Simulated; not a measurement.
# The potential step between two gates: W2CF2 MXene under 2H-MoS2, AA'

Two oppositely charged gates put a neutral stack in a displacement field D. The voltage between them is D/ε₀ times an electrical distance, shorter than the real one because the stack screens.

How it was computed: unnamed code, plane waves with PAW datasets (the program's set soft_2), PBE-D3(BJ); isolated slab, charged sheets 6 Å from the outer atoms behind model barriers, atoms held. Voltages count from the uncharged case.

```tsv
run	D/ε₀ (V/nm)	step in an electron's potential, upper less lower gate (eV)
run 1	0.000	0.000
run 2	0.543	0.597
run 3	1.086	1.194
run 4	2.171	2.393
run 5	4.343	?
```

Q: Estimate the withheld value from the rows shown.

A least-squares line through the 4 rows shown has slope 1.1023 and intercept −0.0012; no row lies more than 0.002 eV off it. The size of the slope, 1.102 nm, is the electrical distance; the sheets are 2.226 nm apart, and screening reaches beyond the outer atoms. At 4.343 it gives 1.1023 × 4.343 + (−0.0012) = 4.786 eV, beyond the rows fitted. Rounding and scatter of the rows alone allow about ±0.006 eV there.

The run itself gives 4.851 eV: a miss of +0.065 eV, or 1.3 % of the value. Screening changes with the field.

**Limits.** The gates are model sheets, not atoms. Spin-orbit coupling is left out, which changes the bands of elements this heavy.

Measured cost of this study's runs, whether or not they are used above (PBE-D3(BJ), MoW2CS2F2, 8 atoms, cutoff 420 eV), all on 4 threads of Intel Xeon Platinum 8488C (Sapphire Rapids), shared host:

| run | k-mesh | runs | wall time |
| --- | --- | --- | --- |
| cell relaxation | 12×12×1 | 1 | 1.7 min |
| SCF, bands and DOS | 30×30×1 | 3 | 71 to 96 s each |
| SCF and bands | 30×30×1 | 2 | 96 to 99 s each |

[Logs are printed without paths, hosts, clocks, repeated set-up lines and the standing remarks that a program may print on its own settings, such as how far it seeks lower states.]
